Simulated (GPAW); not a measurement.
Computed results, one entry a study.

```cif
data_ag
_symmetry_space_group_name_H-M 'P 1'
_symmetry_Int_Tables_number 1
_cell_length_a 4.0900
_cell_length_b 2.8921
_cell_length_c 29.5683
_cell_angle_alpha 90.000
_cell_angle_beta 90.000
_cell_angle_gamma 90.000
_cell_volume 349.75
loop_
_atom_site_label
_atom_site_type_symbol
_atom_site_fract_x
_atom_site_fract_y
_atom_site_fract_z
_atom_site_occupancy
Ag1 Ag 0.00000 0.00000 0.30438 1
Ag2 Ag 0.50000 0.50000 0.35329 1
Ag3 Ag 0.00000 0.00000 0.40219 1
Ag4 Ag 0.50000 0.50000 0.45110 1
Ag5 Ag 0.00000 0.00000 0.50198 1
Ag6 Ag 0.50000 0.50000 0.55194 1
Ag7 Ag 0.00000 0.00000 0.60205 1
Ag8 Ag 0.50000 0.50000 0.65336 1
Ag9 Ag 0.00000 0.00000 0.70010 1
_calc_subject 'STM contrast on a 9-layer slab of Ag(110)'
_calc_method 'GPAW, PAW setups; slab in vacuum (and 1 further level or step)'
_calc_program 'GPAW 26.7.0'
_calc_settings_of_one_run 'mode pw, cutoff 400 eV, PBE, k mesh (8, 11), fermi-dirac smearing, smearing width 0.1 eV, nbands 160, dipole on, probe 6.8 Å, height 3.5 Å, STM (-0.5, 0.5) V'
_calc_cost '3 runs, 74 min in all on 1 thread of Intel Xeon 6975P-C (Granite Rapids), shared host (the runs of this entry)'
_calc_notes 'The images are of Tersoff-Hamann type: an s-wave tip, no tip-sample forces, heights closer than in a microscope. The in-plane lattice was kept as typed, which isn’t the functional’s own and leaves some strain; spin-orbit coupling and temperature are left out.'
_calc_work_function_upper_and_lower_face '4.140 and 4.130 eV'
_calc_dipole_along_the_normal '-7.7e-4 e Å'
_calc_corrugation_at_minus_0p5_v '0.244 Å'
_calc_corrugation_at_0p5_v '0.196 Å'
```

[Logs are printed without paths, hosts, clocks, repeated set-up lines and the standing remarks that a program may print on its own settings, such as how far it seeks lower states.]

[Hosts, paths, dates, database ids (printed as entryN), source tags and the programs' standing remarks are cut or masked in the printed files.]
